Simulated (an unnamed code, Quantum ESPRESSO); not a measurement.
# Band offsets of the CdSe/GaSb(110) superlattice, 5 + 5 layers, a = 6.086 Å, part 3 of 7

Wanted: the band alignment of the CdSe/GaSb(110) superlattice, 5 + 5 layers, a = 6.086 Å.

Quantum ESPRESSO 7.5; plane-wave DFT, LDA, GBRV ultrasoft pseudopotentials; cross-check by the unnamed code with PAW datasets.

So far. Step 3 (SCF with pw.x of bulk CdSe): The run needed 9 iterations to bring the estimated error under 1e-07 Ry.

## Step 7: SCF with pw.x of bulk GaSb

System of this step: GaSb, zinc blende at a = 6.086 Å. The structure is cubic, space group F-43m (No. 216). Conventional cell: a = 6.086 Å, b = 6.086 Å, c = 6.086 Å, α = 90.00°, β = 90.00°, γ = 90.00°. Nearest to Ga lie 4 Sb at 2.64 Å. Nearest to Sb lie 4 Ga at 2.64 Å. Farther neighbours are not listed.

b.in

```
&control
  prefix = 'b'
  outdir = './out'
  pseudo_dir = './pseudo'
  calculation = 'scf'
  tprnfor = .true.
/
&system
  ibrav = 0
  nat = 4
  ntyp = 2
  ecutwfc = 40
  ecutrho = 200
  occupations = 'smearing'
  smearing = 'fd'
  degauss = 0.002
/
&electrons
  conv_thr = 1e-07
  mixing_beta = 0.5
  electron_maxstep = 120
/
ATOMIC_SPECIES
  Ga  69.7230  ga_lda_v1.4.uspp.F.UPF
  Sb  121.7600  sb_lda_v1.4.uspp.F.UPF
CELL_PARAMETERS angstrom
  6.08600000000000 0.00000000000000 0.00000000000000
  0.00000000000000 4.30345187030133 0.00000000000000
  0.00000000000000 0.00000000000000 4.30345187030133
ATOMIC_POSITIONS crystal
  Ga  0.000000000000 0.000000000000 0.000000000000
  Sb  0.250000000000 0.500000000000 0.000000000000
  Ga  0.500000000000 0.500000000000 0.500000000000
  Sb  0.750000000000 0.000000000000 0.500000000000
K_POINTS automatic
  6 8 8 0 0 0
```

Run with:

```
$ OMP_NUM_THREADS=1 mpirun -n 4 pw.x -nk 4 -in b.in > b.out
```

The program printed:

```text
[banner, memory and clock lines left out]
Program PWSCF v.7.5 starts

          URL

     Found identity + ( -0.5000 -0.5000 -0.5000) symmetry
     This is a supercell, fractional translations are disabled
     Message from routine setup:
     using ibrav=0 with symmetry is DISCOURAGED, use correct ibrav instead

     G-vector sticks info

     bravais-lattice index     =            0
     lattice parameter (alat)  =      11.5009  a.u.
     unit-cell volume          =     760.6107 (a.u.)^3
     number of atoms/cell      =            4
     number of atomic types    =            2
     number of electrons       =        68.00
     number of Kohn-Sham states=           41
     kinetic-energy cutoff     =      40.0000  Ry
     charge density cutoff     =     200.0000  Ry
     scf convergence threshold =      1.0E-07
     mixing beta               =       0.5000
     number of iterations used =            8  plain     mixing
     Exchange-correlation=  SLA  PZ   NOGX NOGC
                           (   1   1   0   0   0   0   0)

     celldm(1)=  11.500873  celldm(2)=   0.000000  celldm(3)=   0.000000
     celldm(4)=   0.000000  celldm(5)=   0.000000  celldm(6)=   0.000000

     crystal axes: (cart. coord. in units of alat)
               a(1) = (   1.000000   0.000000   0.000000 )
               a(2) = (   0.000000   0.707107   0.000000 )
               a(3) = (   0.000000   0.000000   0.707107 )

     reciprocal axes: (cart. coord. in units 2 pi/alat)
               b(1) = (  1.000000  0.000000  0.000000 )
               b(2) = (  0.000000  1.414214  0.000000 )
               b(3) = (  0.000000  0.000000  1.414214 )

     PseudoPot. # 1 for Ga read from file:
     ./pseudo/ga_lda_v1.4.uspp.F.UPF
     Pseudo is Ultrasoft + core correction, Zval = 19.0
     Generated by new atomic code, or converted to UPF format
     Using radial grid of  871 points,  6 beta functions with:
                l(1) =   0
                l(2) =   0
                l(3) =   1
                l(4) =   1
                l(5) =   2
                l(6) =   2
     Q(r) pseudized with  8 coefficients,  rinner =    1.250   1.250   1.250
                                                       1.250   1.250

     PseudoPot. # 2 for Sb read from file:
     ./pseudo/sb_lda_v1.4.uspp.F.UPF
     Pseudo is Ultrasoft + core correction, Zval = 15.0
     Generated by new atomic code, or converted to UPF format
     Using radial grid of  891 points,  6 beta functions with:
                l(1) =   0
                l(2) =   0
                l(3) =   1
                l(4) =   1
                l(5) =   2
                l(6) =   2
     Q(r) pseudized with  8 coefficients,  rinner =    1.350   1.350   1.350
                                                       1.350   1.350

     atomic species   valence    mass     pseudopotential
     Ga               19.00    69.72300     Ga( 1.00)
     Sb               15.00   121.76000     Sb( 1.00)

      8 Sym. Ops. (no inversion) found

   Cartesian axes

     site n.     atom                  positions (alat units)
         1        Ga     tau(   1) = (   0.0000000   0.0000000   0.0000000  )
         2        Sb     tau(   2) = (   0.2500000   0.3535534   0.0000000  )
         3        Ga     tau(   3) = (   0.5000000   0.3535534   0.3535534  )
         4        Sb     tau(   4) = (   0.7500000   0.0000000   0.3535534  )

     number of k points=    60  Fermi-Dirac smearing, width (Ry)=  0.0020
                       cart. coord. in units 2pi/alat
        k(    1) = (   0.0000000   0.0000000   0.0000000), wk =   0.0052083
        k(    2) = (   0.0000000   0.0000000   0.1767767), wk =   0.0208333
        k(    3) = (   0.0000000   0.0000000   0.3535534), wk =   0.0208333
        k(    4) = (   0.0000000   0.0000000   0.5303301), wk =   0.0208333
        k(    5) = (   0.0000000   0.0000000  -0.7071068), wk =   0.0104167
        k(    6) = (   0.0000000   0.1767767   0.1767767), wk =   0.0208333
        k(    7) = (   0.0000000   0.1767767   0.3535534), wk =   0.0416667
        k(    8) = (   0.0000000   0.1767767   0.5303301), wk =   0.0416667
        k(    9) = (   0.0000000   0.1767767  -0.7071068), wk =   0.0208333
        k(   10) = (   0.0000000   0.3535534   0.3535534), wk =   0.0208333
        k(   11) = (   0.0000000   0.3535534   0.5303301), wk =   0.0416667
        k(   12) = (   0.0000000   0.3535534  -0.7071068), wk =   0.0208333
        k(   13) = (   0.0000000   0.5303301   0.5303301), wk =   0.0208333
        k(   14) = (   0.0000000   0.5303301  -0.7071068), wk =   0.0208333
        k(   15) = (   0.0000000  -0.7071068  -0.7071068), wk =   0.0052083
        k(   16) = (   0.1666667   0.0000000   0.0000000), wk =   0.0104167
        k(   17) = (   0.1666667   0.0000000   0.1767767), wk =   0.0416667
        k(   18) = (   0.1666667   0.0000000   0.3535534), wk =   0.0416667
        k(   19) = (   0.1666667   0.0000000   0.5303301), wk =   0.0416667
        k(   20) = (   0.1666667   0.0000000  -0.7071068), wk =   0.0208333
        k(   21) = (   0.1666667   0.1767767   0.1767767), wk =   0.0416667
        k(   22) = (   0.1666667   0.1767767   0.3535534), wk =   0.0833333
        k(   23) = (   0.1666667   0.1767767   0.5303301), wk =   0.0833333
        k(   24) = (   0.1666667   0.1767767  -0.7071068), wk =   0.0416667
        k(   25) = (   0.1666667   0.3535534   0.3535534), wk =   0.0416667
        k(   26) = (   0.1666667   0.3535534   0.5303301), wk =   0.0833333
        k(   27) = (   0.1666667   0.3535534  -0.7071068), wk =   0.0416667
        k(   28) = (   0.1666667   0.5303301   0.5303301), wk =   0.0416667
        k(   29) = (   0.1666667   0.5303301  -0.7071068), wk =   0.0416667
        k(   30) = (   0.1666667  -0.7071068  -0.7071068), wk =   0.0104167
        k(   31) = (   0.3333333   0.0000000   0.0000000), wk =   0.0104167
        k(   32) = (   0.3333333   0.0000000   0.1767767), wk =   0.0416667
        k(   33) = (   0.3333333   0.0000000   0.3535534), wk =   0.0416667
        k(   34) = (   0.3333333   0.0000000   0.5303301), wk =   0.0416667
        k(   35) = (   0.3333333   0.0000000  -0.7071068), wk =   0.0208333
        k(   36) = (   0.3333333   0.1767767   0.1767767), wk =   0.0416667
        k(   37) = (   0.3333333   0.1767767   0.3535534), wk =   0.0833333
        k(   38) = (   0.3333333   0.1767767   0.5303301), wk =   0.0833333
        k(   39) = (   0.3333333   0.1767767  -0.7071068), wk =   0.0416667
        k(   40) = (   0.3333333   0.3535534   0.3535534), wk =   0.0416667
        k(   41) = (   0.3333333   0.3535534   0.5303301), wk =   0.0833333
[...]
14.2732

          k =-0.5000 0.0000 0.0000 (  3224 PWs)   bands (ev):

   -86.0715 -86.0714 -86.0712 -86.0712 -86.0711 -86.0711 -20.5516 -20.5516
   -20.5474 -20.5474 -20.5474 -20.5474 -20.5303 -20.5303 -20.5265 -20.5265
    -6.9483  -6.9482  -6.9082  -6.9082  -6.9081  -6.9081  -6.8750  -6.8749
    -6.8671  -6.8671  -2.6575  -2.6575   4.0058   4.0058   6.4476   6.4476
     6.4476   6.4476   9.3323   9.3323  10.8038  10.8038  13.6955  13.6955
    13.6955

          k =-0.5000 0.0000 0.1768 (  3246 PWs)   bands (ev):

   -86.0716 -86.0715 -86.0713 -86.0712 -86.0712 -86.0712 -20.5511 -20.5511
   -20.5476 -20.5476 -20.5475 -20.5475 -20.5301 -20.5301 -20.5266 -20.5266
    -6.9482  -6.9481  -6.9092  -6.9091  -6.9084  -6.9084  -6.8742  -6.8741
    -6.8674  -6.8674  -2.5669  -2.5668   3.6695   3.6695   6.2718   6.2718
     6.5136   6.5136   9.7944   9.7944  11.0022  11.0022  12.9656  12.9656
    13.4094

          k =-0.5000 0.0000 0.3536 (  3228 PWs)   bands (ev):

   -86.0716 -86.0715 -86.0712 -86.0711 -86.0711 -86.0710 -20.5501 -20.5501
   -20.5479 -20.5479 -20.5476 -20.5476 -20.5294 -20.5294 -20.5269 -20.5269
    -6.9491  -6.9490  -6.9103  -6.9103  -6.9089  -6.9089  -6.8722  -6.8721
    -6.8680  -6.8679  -2.3188  -2.3188   2.8351   2.8351   6.3114   6.3114
     6.6859   6.6859   9.7134   9.7134  11.4497  11.4497  12.7568  12.7568
    13.3990

          k =-0.5000 0.0000 0.5303 (  3258 PWs)   bands (ev):

   -86.0717 -86.0716 -86.0713 -86.0713 -86.0712 -86.0712 -20.5498 -20.5498
   -20.5477 -20.5477 -20.5475 -20.5475 -20.5287 -20.5287 -20.5272 -20.5272
    -6.9515  -6.9515  -6.9101  -6.9100  -6.9096  -6.9095  -6.8701  -6.8700
    -6.8686  -6.8685  -2.0088  -2.0088   2.0128   2.0129   6.6753   6.6753
     6.8813   6.8813   8.9387   8.9387  11.7322  11.7322  12.1461  12.1461
    14.6796

          k =-0.5000 0.0000-0.7071 (  3244 PWs)   bands (ev):

   -86.0716 -86.0716 -86.0712 -86.0712 -86.0712 -86.0712 -20.5499 -20.5499
   -20.5477 -20.5477 -20.5471 -20.5471 -20.5284 -20.5284 -20.5273 -20.5273
    -6.9528  -6.9528  -6.9098  -6.9097  -6.9096  -6.9096  -6.8692  -6.8691
    -6.8688  -6.8687  -1.8506  -1.8506   1.6638   1.6638   6.9708   6.9708
     6.9712   6.9712   8.4612   8.4612  11.8998  11.8998  11.9000  11.9000
    14.5039

          k =-0.5000 0.1768 0.1768 (  3264 PWs)   bands (ev):

   -86.0717 -86.0716 -86.0713 -86.0713 -86.0713 -86.0713 -20.5506 -20.5506
   -20.5478 -20.5478 -20.5475 -20.5475 -20.5298 -20.5298 -20.5267 -20.5267
    -6.9484  -6.9484  -6.9098  -6.9098  -6.9082  -6.9082  -6.8735  -6.8735
    -6.8678  -6.8678  -2.4760  -2.4760   3.4635   3.4635   5.7553   5.7553
     6.8097   6.8097  10.3271  10.3271  11.0035  11.0035  12.6000  12.6000
    13.4279

          k =-0.5000 0.1768 0.3536 (  3240 PWs)   bands (ev):

   -86.0716 -86.0716 -86.0712 -86.0712 -86.0712 -86.0711 -20.5497 -20.5497
   -20.5479 -20.5479 -20.5475 -20.5475 -20.5292 -20.5292 -20.5270 -20.5270
    -6.9501  -6.9500  -6.9097  -6.9097  -6.9082  -6.9082  -6.8719  -6.8718
    -6.8687  -6.8687  -2.2273  -2.2273   2.7947   2.7948   5.5443   5.5443
     6.9755   6.9755  10.0704  10.0704  11.6371  11.6371  12.6762  12.6762
    13.4517

          k =-0.5000 0.1768 0.5303 (  3236 PWs)   bands (ev):

   -86.0716 -86.0715 -86.0712 -86.0712 -86.0711 -86.0711 -20.5497 -20.5497
   -20.5478 -20.5478 -20.5470 -20.5470 -20.5286 -20.5286 -20.5274 -20.5274
    -6.9530  -6.9530  -6.9086  -6.9086  -6.9083  -6.9083  -6.8701  -6.8701
    -6.8695  -6.8694  -1.9157  -1.9156   2.0283   2.0283   5.7868   5.7868
     6.9328   6.9328   9.5442   9.5442  11.8549  11.8549  12.2600  12.2600
    14.8669

          k =-0.5000 0.1768-0.7071 (  3236 PWs)   bands (ev):

   -86.0716 -86.0715 -86.0712 -86.0712 -86.0711 -86.0711 -20.5498 -20.5498
   -20.5478 -20.5478 -20.5466 -20.5466 -20.5283 -20.5283 -20.5275 -20.5275
    -6.9545  -6.9545  -6.9086  -6.9086  -6.9078  -6.9077  -6.8698  -6.8698
    -6.8693  -6.8693  -1.7561  -1.7561   1.6899   1.6899   6.0361   6.0361
     6.7695   6.7695   9.3850   9.3850  11.6520  11.6520  12.3406  12.3406
    14.9873

          k =-0.5000 0.3536 0.3536 (  3248 PWs)   bands (ev):

   -86.0716 -86.0716 -86.0713 -86.0712 -86.0712 -86.0711 -20.5494 -20.5494
   -20.5480 -20.5480 -20.5469 -20.5469 -20.5287 -20.5287 -20.5274 -20.5274
    -6.9532  -6.9532  -6.9075  -6.9075  -6.9069  -6.9069  -6.8712  -6.8711
    -6.8702  -6.8702  -1.9757  -1.9757   2.5239   2.5239   4.8697   4.8697
     6.8963   6.8963  10.0944  10.0944  12.7711  12.7711  12.8293  12.8297
    13.1740

          k =-0.5000 0.3536 0.5303 (  3236 PWs)   bands (ev):

   -86.0715 -86.0715 -86.0713 -86.0712 -86.0712 -86.0711 -20.5497 -20.5497
   -20.5481 -20.5481 -20.5458 -20.5458 -20.5282 -20.5282 -20.5278 -20.5278
    -6.9571  -6.9571  -6.9062  -6.9062  -6.9043  -6.9042  -6.8717  -6.8717
    -6.8701  -6.8700  -1.6578  -1.6578   1.9839   1.9840   4.8303   4.8303
     6.4966   6.4966  10.1870  10.1870  12.0547  12.0547  13.2690  13.2690
    14.2448

          k =-0.5000 0.3536-0.7071 (  3268 PWs)   bands (ev):

   -86.0717 -86.0716 -86.0714 -86.0714 -86.0713 -86.0712 -20.5498 -20.5498
   -20.5481 -20.5481 -20.5453 -20.5453 -20.5280 -20.5280 -20.5279 -20.5279
    -6.9588  -6.9588  -6.9059  -6.9059  -6.9030  -6.9030  -6.8722  -6.8722
    -6.8697  -6.8696  -1.4934  -1.4934   1.6940   1.6940   4.9762   4.9762
     6.2111   6.2111  10.4089  10.4089  11.5375  11.5375  13.5573  13.5574
    14.5802

          k =-0.5000 0.5303 0.5303 (  3266 PWs)   bands (ev):

   -86.0717 -86.0716 -86.0714 -86.0713 -86.0713 -86.0713 -20.5499 -20.5499
   -20.5482 -20.5482 -20.5445 -20.5445 -20.5283 -20.5283 -20.5277 -20.5277
    -6.9614  -6.9614  -6.9041  -6.9041  -6.9001  -6.9000  -6.8736  -6.8735
    -6.8700  -6.8700  -1.3268  -1.3268   1.7247   1.7247   4.4875   4.4875
     5.8605   5.8605  10.7136  10.7136  12.4818  12.4818  12.7596  12.7596
    14.4577

          k =-0.5000 0.5303-0.7071 (  3248 PWs)   bands (ev):

   -86.0715 -86.0715 -86.0713 -86.0713 -86.0712 -86.0712 -20.5500 -20.5500
   -20.5482 -20.5482 -20.5439 -20.5439 -20.5285 -20.5285 -20.5275 -20.5275
    -6.9632  -6.9632  -6.9032  -6.9032  -6.8985  -6.8984  -6.8742  -6.8742
    -6.8699  -6.8699  -1.1518  -1.1518   1.5243   1.5243   4.5534   4.5534
     5.4852   5.4852  11.2053  11.2053  11.9018  11.9018  13.2290  13.2292
    13.7208

          k =-0.5000-0.7071-0.7071 (  3256 PWs)   bands (ev):

   -86.0715 -86.0715 -86.0713 -86.0713 -86.0713 -86.0713 -20.5501 -20.5501
   -20.5482 -20.5482 -20.5433 -20.5433 -20.5287 -20.5287 -20.5273 -20.5273
    -6.9651  -6.9651  -6.9020  -6.9020  -6.8968  -6.8968  -6.8750  -6.8749
    -6.8700  -6.8699  -0.9678  -0.9678   1.3636   1.3637   4.7199   4.7199
     4.9428   4.9428  11.8201  11.8201  12.4199  12.4199  12.5442  12.5442
    12.8825

     the Fermi energy is     8.1694 ev

!    total energy              =   -1199.11823503 Ry
     estimated scf accuracy    <          1.0E-09 Ry
     smearing contrib. (-TS)   =      -0.00002570 Ry
     internal energy E=F+TS    =   -1199.11820933 Ry

     The total energy is F=E-TS. E is the sum of the following terms:
     one-electron contribution =    -992.12380131 Ry
     hartree contribution      =     521.99655446 Ry
     xc contribution           =    -182.27896501 Ry
     ewald contribution        =    -546.71199747 Ry

     convergence has been achieved in  12 iterations

     Forces acting on atoms (cartesian axes, Ry/au):

     atom    1 type  1   force =     0.00000000    0.00000000    0.00000000
     atom    2 type  2   force =     0.00000816    0.00000000    0.00000000
     atom    3 type  1   force =     0.00000000    0.00000000    0.00000000
     atom    4 type  2   force =    -0.00000816    0.00000000    0.00000000

     Total force =     0.000012     Total SCF correction =     0.000023
     SCF correction compared to forces is large: reduce conv_thr to get better values

     XML data file, charge density, pseudopotentials, collected wavefunctions

```

This step gave:

| Quantity | Value |
| --- | --- |
| free energy | -16314.8347 eV |
| energy at zero smearing | -16314.8345 eV |
| Fermi energy | 8.169 eV |

(Continued in part 4 of 7.)

[Logs are printed without paths, hosts, clocks, repeated set-up lines and the standing remarks that a program may print on its own settings, such as how far it seeks lower states.]

[Hosts, paths, dates, database ids (printed as entryN), source tags and the programs' standing remarks are cut or masked in the printed files.]

[Maps of the electrostatic potential energy from the unnamed code leave out the sawtooth potential of an applied field or a dipole correction, so their vacuum need not be flat; planar profiles and work functions include it.]
